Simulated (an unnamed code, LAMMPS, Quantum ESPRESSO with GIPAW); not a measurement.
# NMR parameters of a model of borate glass, B14K4O23, part 3 of 3

LAMMPS, the unnamed code and Quantum ESPRESSO with GIPAW; PBE.

So far. Step 3 (Electric field gradients): The largest coupling is 7.4 MHz, on O19 (bridging B-O-B).

## 5. Magnetic response

Level of this step: DFT, PBE, plane-wave PAW (pslibrary 1.0.0 recipes), scalar-relativistic, GIPAW shieldings (Quantum ESPRESSO with GIPAW).

Linear response to a magnetic field of long wavelength gives the induced current, and from it the shielding tensor of every atom at once.

File nmr.in:

```
&inputgipaw
  job = 'nmr'
  prefix = 'x'
  tmp_dir = './tmp/'
  restart_mode = 'from_scratch'
  verbosity = 'low'
  q_gipaw = 0.01
  spline_ps = .true.
  conv_threshold = 1.0d-12
  use_nmr_macroscopic_shape = .false.
  pawproj(1) = .true.
  pawproj(2) = .true.
  pawproj(3) = .true.
/
```

On the command line:

```console
$ mpirun -np 4 gipaw.x -in nmr.in > nmr.out
```

What it wrote:

```text
[banner, memory and clock lines left out]
[a note of our patched build left out]

     Parallelizing q-star over 1 images

     IMPORTANT: XC functional enforced from input :
     Exchange-correlation= PBE
                           (   1   4   3   4   0   0   0)
     Any further DFT definition will be discarded
     Please, verify this is what you really want

     Check: negative core charge=   -0.000004

     negative rho (up, down):  4.986E-04 0.000E+00
[...]
projs nearly linearly dependent: l=0  n1,n2= 1, 2  s=  0.99585241
[...]
alpha_pv=     57.3510 eV

     spline_ps is .false., expect some extrapolation errors

     q-space interpolation up to    60.00 Rydberg

     GIPAW job: nmr
     NMR macroscopic correction: no
[...]
Computing the magnetic susceptibility     isolve=0    ethr=  0.1000E-11
     Starting from scratch
     k-point #    1 of     1      pool #  1

     End of magnetic susceptibility calculation

     f-sum rule (1st term):
          -206.8188          0.0983          0.0616
             0.0932       -206.7611          0.0426
             0.0569          0.0476       -206.8756

     f-sum rule (2nd term):
            -4.0696          0.0046         -0.0053
             0.0041         -4.0902          0.0019
            -0.0048          0.0022         -4.0759

     f-sum rule (should be  -210.9152):
          -210.8883          0.1029          0.0563
             0.0974       -210.8513          0.0445
             0.0521          0.0498       -210.9515

[... susceptibilities left out ...]
     Contributions to the NMR chemical shifts: -------------------------------

     Macroscopic shape contribution in ppm:                    0.00
             0.0000          0.0000          0.0000
             0.0000          0.0000          0.0000
             0.0000          0.0000          0.0000

     Core contribution in ppm:

     Atom  1  B   pos: (  0.170718  0.395334  0.288236)  core sigma:         165.26
     Atom  2  B   pos: (  0.460607  0.551023  0.796350)  core sigma:         165.26
     Atom  3  B   pos: (  0.374571  0.749601  0.389810)  core sigma:         165.26
     Atom  4  B   pos: (  0.345548  0.578613  0.137354)  core sigma:         165.26
     Atom  5  B   pos: (  0.208787  0.074051  0.315140)  core sigma:         165.26
[...]
Atom 14  B   pos: (  0.093846  0.631960  0.791845)  core sigma:         165.26
     Atom 15  K   pos: (  0.790642  0.387611  0.650023)  core sigma:        1193.41
     Atom 16  K   pos: (  0.775490  0.657510  0.302316)  core sigma:        1193.41
     Atom 17  K   pos: (  0.490349  0.317595  0.396918)  core sigma:        1193.41
     Atom 18  K   pos: (  0.600648  0.059279  0.112087)  core sigma:        1193.41
     Atom 19  O   pos: (  0.186823  0.244665  0.311204)  core sigma:         271.07
     Atom 20  O   pos: (  0.946306  0.112475  0.705717)  core sigma:         271.07
     Atom 21  O   pos: (  0.535653  0.590924  0.666486)  core sigma:         271.07
     Atom 22  O   pos: (  0.467674  0.233312  0.701907)  core sigma:         271.07
     Atom 23  O   pos: (  0.195964  0.229158  0.710884)  core sigma:         271.07
[...]
Atom 41  O   pos: (  0.238669  0.464735  0.160370)  core sigma:         271.07

     Bare contribution in ppm:

     Atom  1  B   pos: (  0.170718  0.395334  0.288236)  bare sigma:         -52.03
[...]
Atom  2  B   pos: (  0.460607  0.551023  0.796350)  bare sigma:         -55.27
[...]
Atom  3  B   pos: (  0.374571  0.749601  0.389810)  bare sigma:         -45.99
[...]
Atom  4  B   pos: (  0.345548  0.578613  0.137354)  bare sigma:         -54.08
[...]
Atom  5  B   pos: (  0.208787  0.074051  0.315140)  bare sigma:         -45.39
[...]
Atom 14  B   pos: (  0.093846  0.631960  0.791845)  bare sigma:         -53.18
[...]
Atom 17  K   pos: (  0.490349  0.317595  0.396918)  Total sigma:        1192.10
[...]
K      17    anisotropy:     51.38    eta:    0.4896
[...]
Atom 18  K   pos: (  0.600648  0.059279  0.112087)  Total sigma:        1201.40
[...]
K      18    anisotropy:     44.08    eta:    0.6440
[...]
Atom 19  O   pos: (  0.186823  0.244665  0.311204)  Total sigma:         136.74
[...]
O      19    anisotropy:    142.69    eta:    0.8195
[...]
Atom 20  O   pos: (  0.946306  0.112475  0.705717)  Total sigma:         156.98
[...]
O      20    anisotropy:    147.18    eta:    0.8857
[...]
Atom 21  O   pos: (  0.535653  0.590924  0.666486)  Total sigma:         133.55
[...]
O      21    anisotropy:    131.70    eta:    0.8169
[...]
Atom 22  O   pos: (  0.467674  0.233312  0.701907)  Total sigma:         140.99
[...]
O      22    anisotropy:     89.82    eta:    0.9186
[...]
Atom 23  O   pos: (  0.195964  0.229158  0.710884)  Total sigma:         156.46
[...]
O      23    anisotropy:   -128.77    eta:    0.8967
[...]
Atom 24  O   pos: (  1.087268 -0.068581  0.542343)  Total sigma:         148.24
[...]
O      24    anisotropy:   -103.24    eta:    0.8832
[...]
Atom 25  O   pos: (  0.426690  0.648293  0.250606)  Total sigma:         133.11
[...]
O      25    anisotropy:   -114.36    eta:    0.7519
[...]
Atom 26  O   pos: (  0.438771  0.095929  0.934021)  Total sigma:         141.52
[...]
O      26    anisotropy:    -56.40    eta:    0.8468
[...]
Atom 27  O   pos: (  0.757593  0.726609  0.588552)  Total sigma:         138.17
[...]
O      27    anisotropy:   -115.05    eta:    0.9181
[...]
Atom 28  O   pos: (  0.942554  0.231666  0.942070)  Total sigma:         154.05
[...]
O      28    anisotropy:    -85.07    eta:    0.8002
[...]
Atom 29  O   pos: (  0.088493  0.485075  0.395368)  Total sigma:         157.83
[...]
O      29    anisotropy:    -95.70    eta:    0.7970
[...]
Atom 30  O   pos: (  0.507088  0.594990  0.942160)  Total sigma:         145.16
[...]
O      30    anisotropy:    152.98    eta:    0.8887
[...]
Atom 31  O   pos: (  0.631271  0.017999  0.757276)  Total sigma:         148.51
[...]
O      31    anisotropy:    118.85    eta:    0.8658
[...]
Atom 32  O   pos: (  0.520139  0.791923  0.463369)  Total sigma:         182.37
[...]
O      32    anisotropy:    -12.54    eta:    0.3337
[...]
Atom 33  O   pos: (  0.278939  0.663001  0.495936)  Total sigma:         154.08
[...]
O      33    anisotropy:    123.92    eta:    0.8731
[...]
Atom 34  O   pos: (  0.186555  0.756310  0.822267)  Total sigma:         155.41
[...]
O      34    anisotropy:   -138.79    eta:    0.8735
[...]
Atom 35  O   pos: (  0.368478  0.041346  0.348701)  Total sigma:         177.18
[...]
O      35    anisotropy:     29.86    eta:    0.6051
[...]
Atom 36  O   pos: (  0.059490  0.586652  0.642532)  Total sigma:         157.23
[...]
O      36    anisotropy:   -137.24    eta:    0.9283
[...]
Atom 37  O   pos: (  0.734179  0.346243  0.228585)  Total sigma:         119.34
[...]
O      37    anisotropy:   -176.46    eta:    0.8838
[...]
Atom 38  O   pos: (  0.153021  0.005703  0.161837)  Total sigma:         140.36
[...]
O      38    anisotropy:   -130.74    eta:    0.6161
[...]
Atom 39  O   pos: (  0.331284  0.454651  0.785670)  Total sigma:         122.73
[...]
O      39    anisotropy:   -107.26    eta:    0.6534
[...]
Atom 40  O   pos: (  1.006606  0.487446  1.028381)  Total sigma:         150.57
[...]
O      40    anisotropy:    120.86    eta:    0.7823
[...]
Atom 41  O   pos: (  0.238669  0.464735  0.160370)  Total sigma:         137.45
[...]
O      41    anisotropy:     96.68    eta:    0.8539
[...]
```

This build of gipaw.x prints that it isn't audited and that its numbers are no references by themselves.

The f-sum rule, a check on cutoff and mesh, is missed by at most 0.064 electrons on its diagonal, or 0.002 an atom. Its off-diagonal terms don't vanish on a single k-point.

## 6. Sites, surroundings and shifts

To read the numbers as a spectroscopist would, each atom is sorted by its first and second neighbours.

Reference lines, from the same functional and files: 11B: δ = (94.1 − σ) / 0.982, zero at BF3·OEt2, fitted to 4 measured sites in BN, Ca(BH4)2, CaB2Si2O8 and Na2Al2B2O7, with a scatter of 0.19 ppm (standard error over the points kept). Those crystals were relaxed in atoms and cell by the unnamed code on the PAW set used for this model (soft_1). The σ that goes into the line is σ_iso plus the shape term of a spherical sample, 7.6 ppm here. NaBH4 (an ordered model of a disordered phase, 8 ppm off the line) was left out of the boron fit.

The shieldings hold no macroscopic shape term. Neighbours count within bond cut-offs, each next neighbour once, also across a shared edge; Qn counts bridges to any network cation, and angles are those at anions between two network cations; modifiers count anions within a fixed reach (Li 2.6, Na and Ca 3.0, Sr 3.2, Ba 3.4, K 3.45 Å to O), and bonds to H stay out of an anion's mean; (×n) marks like atoms. Qn is a tetrahedron with n bridging anions; a number in brackets is a coordination number. C_Q is for 11B, 17O and 39K.

```csv
atom,surroundings,further,mean bond (Å),bridge angle (°),σ_iso (ppm),span (ppm),δ_iso (ppm),C_Q (MHz),η_Q
B1,B[3],next 3 B,1.380,146,76.3,22.8,10.3,2.36,0.23
B2,B[3],next 3 B,1.381,131,71.1,29.9,15.7,2.64,0.36
B3,B[4],next 4 B,1.491,135,87.6,13.4,-1.1,-0.72,0.94
B4,B[3],next 3 B,1.381,134,72.8,28.1,13.9,2.39,0.33
B5,B[4],next 4 B,1.492,144,89.0,15.9,-2.5,-0.71,0.90
B6,B[4],next 4 B,1.489,133,87.9,17.1,-1.4,-0.75,0.36
B7,B[3],next 3 B,1.379,133,74.6,38.5,12.1,2.18,0.42
B8,B[3],next 3 B,1.382,134,75.7,38.0,11.0,2.30,0.29
B9,B[3],next 3 B,1.370,140,76.0,6.9,10.7,2.43,0.18
B10,B[3],next 2 B,1.385,142,73.6,78.6,13.1,-2.09,1.00
B11,B[3],next 3 B,1.378,135,73.8,25.9,13.0,2.44,0.40
B12,B[3],next 3 B,1.377,125,70.2,30.8,16.6,2.66,0.29
B13,B[3],next 3 B,1.371,129,73.3,18.0,13.5,2.37,0.08
B14,B[3],next 3 B,1.380,137,74.7,5.4,12.0,2.47,0.02
K15,K[7],-,2.917,-,1220.4,48.2,-,4.08,0.65
K16,K[7],-,2.803,-,1177.5,58.4,-,6.79,0.84
K17,K[8],-,3.009,-,1192.1,59.8,-,-4.29,0.46
K18,K[8],-,2.905,-,1201.4,53.5,-,4.45,0.82
O19,bridging B-O-B,near 1 K,1.415,173,136.7,-,-,-7.40,0.89
O20,bridging B-O-B,near 1 K,1.388,133,157.0,-,-,6.72,0.93
O21,bridging B-O-B,near 2 K,1.439,131,133.6,-,-,-6.29,0.97
O22,bridging B-O-B,near 2 K,1.400,118,141.0,-,-,-5.36,0.46
O23,bridging B-O-B,-,1.364,142,156.5,-,-,-6.74,0.61
O24,bridging B-O-B,near 1 K,1.419,137,148.2,-,-,-6.72,0.73
O25,bridging B-O-B,near 3 K,1.460,132,133.1,-,-,-5.74,0.90
O26,bridging B-O-B,near 1 K,1.396,126,141.5,-,-,-5.97,0.35
O27,bridging B-O-B,near 2 K,1.434,136,138.2,-,-,-6.14,0.52
O28,bridging B-O-B,near 2 K,1.394,146,154.1,-,-,-6.38,0.31
O29,bridging B-O-B,near 1 K,1.407,128,157.8,-,-,-6.50,0.85
O30,bridging B-O-B,near 1 K,1.399,135,145.2,-,-,-6.07,0.67
O31,bridging B-O-B,near 1 K,1.412,133,148.5,-,-,-6.44,0.94
O32,bridging B-O-B,near 3 K,1.455,132,182.4,-,-,-7.13,0.49
O33,bridging B-O-B,-,1.389,142,154.1,-,-,-6.71,0.52
O34,bridging B-O-B,-,1.390,140,155.4,-,-,-6.78,0.65
O35,bridging B-O-B,near 2 K,1.463,134,177.2,-,-,-7.23,0.47
O36,bridging B-O-B,near 1 K,1.404,132,157.2,-,-,-6.31,0.57
O37,non-bridging B-O,near 3 K,1.316,-,119.3,-,-,4.18,0.12
O38,bridging B-O-B,near 1 K,1.440,133,140.4,-,-,-5.85,0.45
O39,bridging B-O-B,-,1.378,127,122.7,-,-,-5.77,0.27
O40,bridging B-O-B,near 1 K,1.397,138,150.6,-,-,-6.45,0.57
O41,bridging B-O-B,near 1 K,1.385,136,137.4,-,-,-6.45,0.38
```

Gathered by surroundings (P_Q = |C_Q| (1 + η²/3)^½):

| nucleus | surroundings | atoms | scale | mean (ppm) | range (ppm) | mean P_Q (MHz) |
| --- | --- | --- | --- | --- | --- | --- |
| 11B | B[3] | 11 | δ_iso | 12.9 | 10.3 to 16.6 | 2.45 |
| 11B | B[4] | 3 | δ_iso | -1.7 | -2.5 to -1.1 | 0.79 |
| 17O | non-bridging B-O | 1 | σ_iso | 119.3 | - | 4.19 |
| 17O | bridging B-O-B | 22 | σ_iso | 148.6 | 122.7 to 182.4 | 6.85 |
| 39K | K[8] | 2 | σ_iso | 1196.7 | 1192.1 to 1201.4 | 4.68 |
| 39K | K[7] | 2 | σ_iso | 1198.9 | 1177.5 to 1220.4 | 5.96 |

Simulated spectrum: 11B fast MAS, 23.5 T (321.1 MHz), central transition to second order, lines broadened by 0.6 ppm; rigid lattice, with dipolar and J couplings and satellite transitions left out.

| δ (ppm) | intensity |
| --- | --- |
| 19.4 | 0.00 |
| 18.7 | 0.00 |
| 18.0 | 0.00 |
| 17.2 | 0.00 |
| 16.5 | 0.03 |
| 15.8 | 0.16 |
| 15.1 | 0.25 |
| 14.3 | 0.30 |
| 13.6 | 0.34 |
| 12.9 | 0.64 |
| 12.1 | 0.74 |
| 11.5 | 1.00 |
| 11.4 | 0.99 |
| 10.7 | 0.73 |
| 10.0 | 0.82 |
| 9.2 | 0.58 |
| 8.5 | 0.41 |
| 7.8 | 0.10 |
| 7.0 | 0.03 |
| 6.3 | 0.00 |
| 5.6 | 0.00 |
| 4.9 | 0.00 |
| 4.1 | 0.00 |
| 3.4 | 0.00 |
| 2.7 | 0.00 |
| 1.9 | 0.00 |
| 1.2 | 0.00 |
| 0.5 | 0.01 |
| -0.2 | 0.02 |
| -1.0 | 0.40 |
| -1.4 | 0.95 |
| -1.7 | 0.62 |
| -2.4 | 0.41 |
| -2.7 | 0.56 |
| -3.2 | 0.12 |
| -3.9 | 0.01 |
| -4.6 | 0.00 |
| -5.3 | 0.00 |
| -6.0 | 0.00 |

Well-separated maxima, weaker and overlapping ones left out (ppm: height): 11.5: 1.00, 10.0: 0.82, -1.4: 0.95, -2.7: 0.56.

## 7. What the settings change

One setting is changed on the same model to see how far the values hang on it.

Mean and r.m.s. change of σ_iso (ppm) by element against the run above.

```csv
run,B mean,B r.m.s.,O mean,O r.m.s.,K mean,K r.m.s.
Γ alone,+0.8,1.3,-25.1,26.6,-20.5,20.8
```

## 8. Outcome

```
non-bridging anions per network cation : 0.07
share of four-coordinate boron         : 3 of 14
11B, B with 3 neighbours               : 11 atoms, mean δ_iso 12.9 ppm, mean P_Q 2.45 MHz
11B, B with 4 neighbours               : 3 atoms, mean δ_iso -1.7 ppm, mean P_Q 0.79 MHz
17O, non-bridging B-O                  : 1 atom, mean σ_iso 119.3 ppm, mean P_Q 4.19 MHz
17O, bridging B-O-B                    : 22 atoms, mean σ_iso 148.6 ppm, mean P_Q 6.85 MHz
39K, K with 8 neighbours               : 2 atoms, mean σ_iso 1196.7 ppm, mean P_Q 4.68 MHz
39K, K with 7 neighbours               : 2 atoms, mean σ_iso 1198.9 ppm, mean P_Q 5.96 MHz
```

The 41 atoms fall into 6 classes of surroundings; 11B covers δ_iso -2.5 to 16.6 ppm over B[3] and B[4]. Higher coordination shields B: the mean shift drops by 15 ppm for each further neighbour. Planar BO3 has the far larger coupling (P_Q 2.5 against 0.8 MHz), which broadens its line and pulls it towards the narrow BO4 line, the more so the weaker the magnet. Non-bridging oxygens have smaller couplings than bridging ones (mean P_Q 4.2 against 6.9 MHz), as their bonds to the modifiers are more ionic. The cell shrank by 4.6 % in volume. With Γ alone the shieldings of O move most, by 26.6 ppm r.m.s. The shares of structural units belong to this one small cell, cooled at 100 K/ps, and are not those of a real glass; strain and the lack of motion tend to raise C_Q of tetrahedral and modifier sites. In tests on four oxide crystals this set-up gave field gradients 4 to 9 % above those of a second PAW code at oxygen, and 6 % below at Al in corundum. The response used a single k-point, (¼, ¼, ¼). In tests on three oxide cells of about 25 atoms that left errors of 1 to 3.5 ppm on Si and Al, under 1 ppm on B, Li and H and 5 to 12 ppm on O (r.m.s., against a shifted 2×2×2 mesh); other nuclei were not tested. Spans missed by up to 10 ppm on Si and Al and by tens of ppm on O, so none are given for anions.

[Banner, clock, file and message-heading lines were taken out of the pw.x and gipaw.x logs.]

[Logs are printed without paths, hosts, clocks, repeated set-up lines and the standing remarks that a program may print on its own settings, such as how far it seeks lower states.]

[Hosts, paths, dates, database ids (printed as entryN), source tags and the programs' standing remarks are cut or masked in the printed files.]

[Where a shifted k mesh is named, it is that of the shielding runs; field gradients and relaxations by the unnamed code can have run on the unshifted mesh.]

[This study's Quantum ESPRESSO runs used a patched development version (8.0dev).]
